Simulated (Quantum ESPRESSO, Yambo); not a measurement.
Two runs on PbO2 (1T monolayer).

The cell holds 3 atoms: 1 Pb and 2 O. Cell: a = 3.421 Å, b = 3.421 Å, c = 14.000 Å, α = 90.0°, β = 90.0°, γ = 120.0°. Vacuum lies along c.

```
Pb O
1.0
     3.42150    0.00000    0.00000
    -1.71075    2.96311    0.00000
     0.00000    0.00000   14.00000
Pb O
1 2
Direct
  0.00000 0.00000 0.50000
  0.33333 0.66667 0.57604
  0.66667 0.33333 0.42396
```

The structure was relaxed with PBE. The runs that relaxed it are not among those shown. Spin-orbit coupling is left out unless a run names it.

The first (Yambo, G0W0 on PBE, norm-conserving files, 9×9×1 mesh, 144 bands, screening to 142.9 eV, Godby-Needs plasmon pole) moved the gap on the mesh from 1.25 eV to 2.73 eV.

What gap does the second give (Yambo, one-shot Hartree-Fock on PBE, norm-conserving files, 9×9×1 mesh, 144 bands, static)?

7.44 eV, that is +4.71 eV from the first. Without screening, exchange opens the gap far too much.

Where an edge is built on 6p states of lead, bismuth or thallium, scalar-relativistic gaps usually stand too wide, by a few tenths to over one eV.

The many-body steps are scalar-relativistic: spin-orbit coupling is not in them.

Wall times in the study that this comes from, which may hold more runs than are used here (PbO2, 3 atoms, cutoff 76 Ry), all on 4 MPI ranks of Arm Neoverse V2, shared host:

| program | run | level | k-mesh | bands | screening cutoff | frequencies | wall time |
| --- | --- | --- | --- | --- | --- | --- | --- |
| Quantum ESPRESSO's pw.x | SCF | PBE | 12×12×1 | – | – | – | 15 s |
| Quantum ESPRESSO's pw.x | states at fixed density | PBE | 9×9×1 | 292 | – | – | 1.7 min |

Each time is that of one step. Some steps read the files of earlier runs, which need not all be listed here.

[Paths, hosts, dates, memory and timing lines, banners, echoed tables and standing remarks are left out of the program output.]

[Logs are printed without paths, hosts, clocks, repeated set-up lines and the standing remarks that a program may print on its own settings, such as how far it seeks lower states.]

[Runs of the session that timed out or met a known fault of the program may be left out.]

[Hosts, paths, dates, database ids (printed as entryN), source tags and the programs' standing remarks are cut or masked in the printed files.]

[This study's Quantum ESPRESSO runs used version 7.5.]
